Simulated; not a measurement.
# Mo2NO2 MXene monolayer in a perpendicular field

What dipole does a perpendicular field induce in the Mo2NO2 MXene monolayer? A positive field points along +c.

Calculated with an electronic-structure code; plane-wave DFT, PBE-D3(BJ), built-in PAW.

Report form: the programs' logs are mostly left out.

### 1. Set-up

The cell holds 5 atoms: 2 O, 2 Mo and 1 N. Its edges and angles: a = 2.953 Å, b = 2.953 Å, c = 40.192 Å, α = 90.0°, β = 90.0°, γ = 120.0°. Vacuum lies along c.

### 2. Relaxation

The starting cell is a guess, so the in-plane lattice and the atoms are relaxed first, with the slab cut off from its images along the normal.

Input file input.yaml:

```yaml
crystal:
  lattice:
    - [2.953236, 0.0, 0.0]
    - [-1.476618, 2.5575773994, 0.0]
    - [0.0, 0.0, 40.1923190102]
  atoms:
    - { symbol: O, position: [0.3333333333, 0.6666666667, 0.4428706887] }
    - { symbol: Mo, position: [0.6666666667, 0.3333333333, 0.4710076882], spin: 1.0 }
    - { symbol: "N", position: [0.0, 0.0, 0.5] }
    - { symbol: Mo, position: [0.3333333333, 0.6666666667, 0.5289923118], spin: 1.0 }
    - { symbol: O, position: [0.6666666667, 0.3333333333, 0.5571293113] }
  periodic: [true, true, false]
magnetization:
  spin_polarized: true
kpoints:
  mp_grid: { grid: [12, 12, 1] }
hamiltonian:
  xc: pbe
  dispersion: d3bj
scf:
  occupations: { method: fermi_dirac, width: 0.05 }
  convergence: { dr2_threshold: 1.0e-09 }
relax:
  f_tol: 0.004
  max_steps: 90
  cell: {}
output:
  write_potential: true
  write_density: true
  volumetric_format: npy
```

On the command line:

```console
> dft run input.yaml --threads 2 --pin off --max-ram 3072MiB --backend cpu --events-out ev --progress --plain --runs-dir out
```

The job ended after 47 s (2 threads of AMD EPYC 9R45, shared host; peak memory 0.83 GiB).

Step by step:

| step | energy less that of the first step (eV) | largest force component (eV/Å) | volume (Å³) |
| --- | --- | --- | --- |
| 1 | 0.0000 | 0.9040 | 303.58 |
| 2 | -0.2585 | 0.9192 | 322.98 |
| 3 | -0.4366 | 1.3947 | 354.79 |
| 4 | -0.5415 | 0.5108 | 344.29 |
| 5 | -0.5736 | 0.2492 | 343.25 |
| 6 | -0.5781 | 0.0777 | 340.84 |
| 7 | -0.5782 | 0.0018 | 341.61 |
| 8* | -0.6305 | 0.0006 | 341.61 |
| 9 | -0.6311 | 0.0026 | 343.52 |
| 10 | -0.6310 | 0.0002 | 343.68 |
| 11* | -0.6323 | 0.0003 | 343.68 |

Relaxation steps marked * repeat the geometry before them on a plane-wave basis chosen anew for their cell, so energy and pressure can jump there.

Forces are held to the 12 operations that the run works with; a distortion that breaks them can't arise in this run.

| cell as run | before | after | change |
| --- | --- | --- | --- |
| a (Å) | 2.953 | 3.142 | +6.4 % |
| b (Å) | 2.953 | 3.142 | +6.4 % |

The atoms that moved most (Å, along periodic axes as changes of fractional coordinates times the final cell, across vacuum about the mean position):

| atom | dx | dy | dz | length |
| --- | --- | --- | --- | --- |
| O1 | 0.000 | 0.000 | 0.213 | 0.213 |
| O5 | 0.000 | 0.000 | -0.213 | 0.213 |
| Mo2 | 0.000 | 0.000 | 0.121 | 0.121 |
| Mo4 | 0.000 | 0.000 | -0.121 | 0.121 |

Final coordinates:

```xyz
5
Lattice="3.1422 0.0000 0.0000 -1.5711 2.7213 0.0000 0.0000 0.0000 40.1923" Properties=species:S:1:pos:R:3
O     0.0000    1.8142   18.0125
Mo    1.5711    0.9071   19.0521
N     0.0000    0.0000   20.0962
Mo    0.0000    1.8142   21.1402
O     1.5711    0.9071   22.1798
```

This step gave:

```
energy at zero smearing : -11432.3662 eV
```

The lattice constant a goes from 2.953 to 3.142 Å.

### 3. Atoms held, field 0

A sawtooth potential applies the field, turning back in the middle of the vacuum. With the dipole correction the typed value is the field outside the slab. The induced dipole is small, so the SCF threshold is tight.

The cell differs from the one that the last finished run ended in (c 40.192 → 22.167 Å).

Input file input.yaml:

```yaml
crystal:
  lattice:
    - [3.1422318549, 0.0, 0.0]
    - [-1.5711159275, 2.721252611, 0.0]
    - [0.0, 0.0, 22.1673166516]
  atoms:
    - { symbol: O, position: [0.3333333333, 0.6666666667, 0.4060031325] }
    - { symbol: Mo, position: [0.6666666667, 0.3333333333, 0.4529009695] }
    - { symbol: "N", position: [0.0, 0.0, 0.5] }
    - { symbol: Mo, position: [0.3333333333, 0.6666666667, 0.5470990305] }
    - { symbol: O, position: [0.6666666667, 0.3333333333, 0.5939968675] }
kpoints:
  mp_grid: { grid: [18, 18, 1] }
  band_path:
    path: [[0, 0, 0], [0.5, 0, 0], [0.33333333, 0.33333333, 0], [0, 0, 0]]
    npoints: 16
hamiltonian:
  xc: pbe
  dispersion: d3bj
scf:
  occupations: { method: fermi_dirac, width: 0.02585 }
  convergence: { dr2_threshold: 1.0e-10 }
efield:
  axis: 3
  dipole_correction: true
  ramp_position: 0.97
  ramp_width: 0.06
  amplitude: 0
output:
  dos: { projected: true, e_range: [-6, 5] }
  write_potential: true
  write_density: true
  volumetric_format: npy
  elf: true
```

Wall time 5 s (2 threads); peak memory 0.56 GiB; 9.8 s of CPU time.

Numbers from this step:

| Quantity | Value |
| --- | --- |
| energy at zero smearing | -11432.3667 eV |
| work function, upper face | 6.097 eV |
| dipole along the normal | -7.05e-8 e·Å |

Running mean over a fixed 2.5 Å (it still follows the layers) of the planar mean; the ramp of the sawtooth is left out. Electron's electrostatic potential energy less the Fermi level against z:

```
z (Å)  electron's electrostatic potential energy less the Fermi level (eV)
    3                                                                 6.10
    4                                                                 6.10
    5                                                                 6.10
    6                                                                 6.09
    7                                                                 5.91
    8                                                                 2.19
    9                                                                -6.94
   10                                                                -13.9
   11                                                                -16.5
   12                                                                -14.5
   13                                                                -8.53
   14                                                                0.993
   15                                                                 5.73
   16                                                                 6.09
   17                                                                 6.10
   18                                                                 6.10
   19                                                                 6.10
```

The density of states has structure finer than the step of the table below, so its rows give means over 0.25 eV, whole bins alone (the curve runs from -6 to 1.99 eV). Peaks (eV: height): -4.840: 8.57, -4.680: 9.58, -4.350: 14.3, -1.840: 10.1, 0.200: 10.8, 1.250: 13.2, 1.690: 14.8.

The density of states by energy, zero at the Fermi level; means over each step:

```
energy (eV)  density of states (states/eV a cell)
      -5.75                                  1.76
      -5.50                                  2.87
      -5.25                                  3.31
      -5.00                                  2.21
      -4.75                                  5.43
      -4.50                                  4.17
      -4.25                                  6.83
      -4.00                                  3.91
      -3.75                                  2.63
      -3.50                                  1.60
      -3.25                                  4.40
      -3.00                                 0.859
      -2.75                                 0.978
      -2.50                                0.0250
      -2.25                                 0.220
      -2.00                                  1.31
      -1.75                                  4.49
      -1.50                                  1.64
      -1.25                                  1.25
      -1.00                                  1.18
      -0.75                                  2.98
      -0.50                                  3.09
      -0.25                                  2.76
       0.00                                  2.84
       0.25                                  2.34
       0.50                                     0
       0.75                                 0.532
       1.00                                  1.07
       1.25                                  8.35
       1.50                                  6.65
       1.75                                  6.35
```

Projected DOS per atom over height of the atomic layer and energy from the Fermi level. Layers: O Mo N Mo O from below.

Ten even steps from '_' (0.00 states/eV) to '@' (2.88 states/eV), each cell a mean:
```
__++..++__
..@@..@@..
__**__**__
__________
__________
__==..==__
__==__==__
..::__::..
__..__..__
__..__..__
::--__--::
__________
__________
..______..
==__::__==
::______::
==......==
##......##
++::__::++
--..__..--
::..__..::
----__----
```
Columns: height of the atomic layer (Å) from 9 to 13.2; rows upwards: energy from the Fermi level (eV) from -5.96 to 1.96.

Electronic bands along the path, in eV, zero at the Fermi level:

```csv
point,band 20,band 21,band 22,band 23,band 24,band 25,band 26,band 27
Γ,-3.00,-2.49,-2.49,-0.34,0.72,0.72,1.60,2.54
halfway,-3.28,-1.81,-0.93,-0.04,1.24,1.44,1.73,2.48
M,-3.14,-1.89,-0.16,0.06,1.12,1.28,1.57,3.17
halfway,-3.35,-1.47,-0.35,-0.29,1.24,1.52,1.83,3.19
K,-4.06,-0.85,-0.85,-0.70,1.54,1.54,2.17,3.83
halfway,-3.26,-1.78,-0.88,0.18,1.31,1.50,1.58,2.45
Γ,-3.00,-2.49,-2.49,-0.34,0.72,0.72,1.60,2.54
```

ELF in the ca plane at fractional y = 0.333, with atoms of Mo and O within 0.2 Å of it. It is the smooth field of the valence electrons, not physical close to the nuclei.

Ten even steps from '0' (0.00) to '9' (0.85), each cell a mean:
```
00000000000000000001213663232126887420000000
00000000000000000000137877421268899741000000
00000000000000000000158558521278489841000000
00000000000000000000127887321258899731000000
00000000000000000012222553232125786410000000
00000000000000000124553113442221221000000000
00000000000000000135664224642342000000000000
00000000000000000024542113442221232100000000
```
Columns run along c (16.0 Å, from fractional 0.07 to 0.79 of the cell), rows up along a (3.1 Å). Atoms in or near the plane, at fractional coordinates: Mo at (0.45, 0.67), O at (0.59, 0.67).

Electrostatic potential energy in the ca plane at fractional y = 0.333, with atoms of Mo and O within 0.2 Å of it. With pseudopotentials it is smooth inside the atoms' cores, unlike the true potential.

Ten even steps from '0' (-50 eV) to '9' (6 eV), each cell a mean:
```
99999999999999999986324688888789999999999999
99999999999999999872000478885126999999999999
99999999999999999861000378883005999999999999
99999999999999999872000478886237999999999999
99999999999999999986435788778889999999999999
99999999999999999988878887667899999999999999
99999999999999999998888876556899999999999999
99999999999999999988777887667899999999999999
```
Columns run along c (16.0 Å, from fractional 0.12 to 0.84 of the cell; values clipped at the 3rd and 97th percentile), rows up along a (3.1 Å). Atoms in or near the plane, at fractional coordinates: Mo at (0.45, 0.67), O at (0.59, 0.67).

Valence density in the ca plane at fractional y = 0.333, with atoms of Mo and O within 0.2 Å of it. It is the smooth field of the valence electrons, not physical close to the nuclei.

Values in e/Å³, 5 rows by 16 columns, each cell a mean:
```
0.0 0.0 0.0 0.0 0.0 0.0 0.0 0.2 2.6 1.2 0.3 1.3 0.7 0.0 0.0 0.0
0.0 0.0 0.0 0.0 0.0 0.0 0.0 0.4 5.4 2.6 0.3 3.8 2.4 0.0 0.0 0.0
0.0 0.0 0.0 0.0 0.0 0.0 0.0 0.2 2.7 1.2 0.3 1.4 0.8 0.0 0.0 0.0
0.0 0.0 0.0 0.0 0.0 0.0 0.0 0.3 0.4 0.5 0.7 0.4 0.1 0.0 0.0 0.0
0.0 0.0 0.0 0.0 0.0 0.0 0.0 0.3 0.4 0.5 0.7 0.4 0.1 0.0 0.0 0.0
```
Columns run along c (16.0 Å, from fractional 0.07 to 0.79 of the cell), rows up along a (3.1 Å). Atoms in or near the plane, at fractional coordinates: Mo at (0.45, 0.67), O at (0.59, 0.67).

The work function of the upper face is 6.10 eV.

### 4. Atoms held, field 0.1 V/Å

Changes to input.yaml since step 3:

```diff
@@ -27,5 +27,4 @@
   ramp_width: 0.06
-  amplitude: 0
+  amplitude: 0.1
 output:
-  dos: { projected: true, e_range: [-6, 5] }
   write_potential: true
@@ -33,2 +32 @@
   volumetric_format: npy
-  elf: true
```

It took 5.7 s on 2 threads; peak memory 0.55 GiB.

The dipole is 0.0245 e·Å.

### 5. Atoms held, field -0.1 V/Å

Changes to input.yaml since step 4:

```diff
@@ -27,3 +27,3 @@
   ramp_width: 0.06
-  amplitude: 0.1
+  amplitude: -0.1
 output:
```

Elapsed: 5.7 s, on 2 threads; peak memory 0.55 GiB.

The dipole is -0.0245 e·Å.

### 6. Response, atoms held

This step: plane-wave DFT, PBE-D3(BJ), built-in PAW; response to a field along the normal, atoms held.

The dipoles give the slope, and the difference of two potentials shows where the field is screened.

This step gave:

```yaml
equivalent_conductor_thickness_p_eps_0ae: 5.183 Å
distance_between_the_outer_atoms: 4.167 Å
```

Table of dipole of the cell by applied field:

```csv
applied field (V/Å),dipole of the cell (e·Å)
-0.1000,-0.0245
0.0000,-7.1e-8
0.1000,0.0245
```

Local field over the applied field, running mean. From the potentials at -0.1 and 0.1 V/Å; running mean over 2.5 Å. Local field over applied field against z:

z (Å), local field over applied field and a bar:
```
      4.5      1.000 ##############################
      5.0      0.999 ##############################
      5.5      0.998 ##############################
      6.0      0.993 ##############################
      6.5      0.976 #############################
      7.0      0.926 ############################
      7.5      0.820 #########################
      8.0      0.670 ####################
      8.5      0.493 ##############
      9.0      0.319 #########
      9.5      0.172 #####
     10.0      0.076 ##
     10.5      0.029 
     11.0      0.019 
     11.5      0.023 
     12.0      0.056 #
     12.5      0.134 ####
     13.0      0.265 ########
     13.5      0.434 #############
     14.0      0.612 ##################
     14.5      0.774 #######################
     15.0      0.897 ###########################
     15.5      0.964 #############################
     16.0      0.989 ##############################
     16.5      0.997 ##############################
     17.0      0.999 ##############################
     17.5      1.000 ##############################
     18.0      1.000 ##############################
```

The induced electron density oscillates, so the rows of the table below give means over windows of 0.5 Å about each position, cut where the curve ends. Its maxima inside the range that stand out by 2 % of the span (Å: e/Å³ per V/Å): 8.42: 0.00366, 9.16: 0.00227, 10.05: 6.0e-4, 10.64: 4.3e-4, 11.82: -1.9e-4, 12.41: -9.5e-5, 13.30: -0.00182. Its minima: 8.87: 0.00182, 9.75: 9.5e-5, 10.34: 1.9e-4, 11.53: -4.3e-4, 12.12: -6.0e-4, 13.00: -0.00227, 13.74: -0.00366.

Electrons, planar mean, per unit field. Induced electron density against z; means over each step:

| z (Å) | induced electron density (e/Å³ per V/Å) |
| --- | --- |
| 4.5 | 5.0e-7 |
| 5.0 | 2.0e-6 |
| 5.5 | 7.5e-6 |
| 6.0 | 2.9e-5 |
| 6.5 | 1.0e-4 |
| 7.0 | 3.5e-4 |
| 7.5 | 0.00108 |
| 8.0 | 0.00260 |
| 8.5 | 0.00322 |
| 9.0 | 0.00205 |
| 9.5 | 8.9e-4 |
| 10.0 | 4.1e-4 |
| 10.5 | 3.2e-4 |
| 11.0 | 1.1e-4 |
| 11.5 | -3.4e-4 |
| 12.0 | -4.0e-4 |
| 12.5 | -4.3e-4 |
| 13.0 | -0.00192 |
| 13.5 | -0.00272 |
| 14.0 | -0.00313 |
| 14.5 | -0.00151 |
| 15.0 | -5.2e-4 |
| 15.5 | -1.6e-4 |
| 16.0 | -4.5e-5 |
| 16.5 | -1.2e-5 |
| 17.0 | -3.1e-6 |
| 17.5 | -7.9e-7 |
| 18.0 | -2.4e-7 |

By hand: between -0.1 and 0.1 V/Å the dipole changes by 0.04898 e·Å, a slope of 0.2449 e·Å²/V. A perfect conductor of thickness t has p = ε₀AEt, so t = 180.95 × 0.2449 / 8.551 = 5.18 Å (e/ε₀ = 180.95 V·Å, A in Å²).

The induced dipole is that of a conductor 5.18 Å thick.

### 7. What came out

```yaml
gap_without_field: none
work_function_upper_face: 6.10 eV
equivalent_conductor_thickness_atoms_held: 5.18 Å
```

**Reading.** The induced dipole equals that of a perfect conductor 5.18 Å thick, while the outer atoms lie 4.17 Å apart. There is no gap over 0.03 eV, with or without the field. The first relaxation ran with spin and lost its moment, and the later runs have none; other magnetic states were not tried. Spin-orbit coupling is left out, which matters for the bands of elements this heavy. The MXene's terminations sit over the metal atoms of its far layer; the site over carbon or nitrogen, which some compounds prefer, was not run.

[Logs are printed without paths, hosts, clocks, repeated set-up lines and the standing remarks that a program may print on its own settings, such as how far it seeks lower states.]

[Hosts, paths, dates, database ids (printed as entryN), source tags and the programs' standing remarks are cut or masked in the printed files.]

[Maps of the electrostatic potential energy from the program leave out the sawtooth potential of an applied field or a dipole correction, so their vacuum need not be flat; planar profiles and work functions include it.]

[The density of states shown here was stored with 400 of the rows of the run's finer table, so its peaks can read low, often by over a quarter, or be missed, and its means over a window can be off by a tenth or more.]
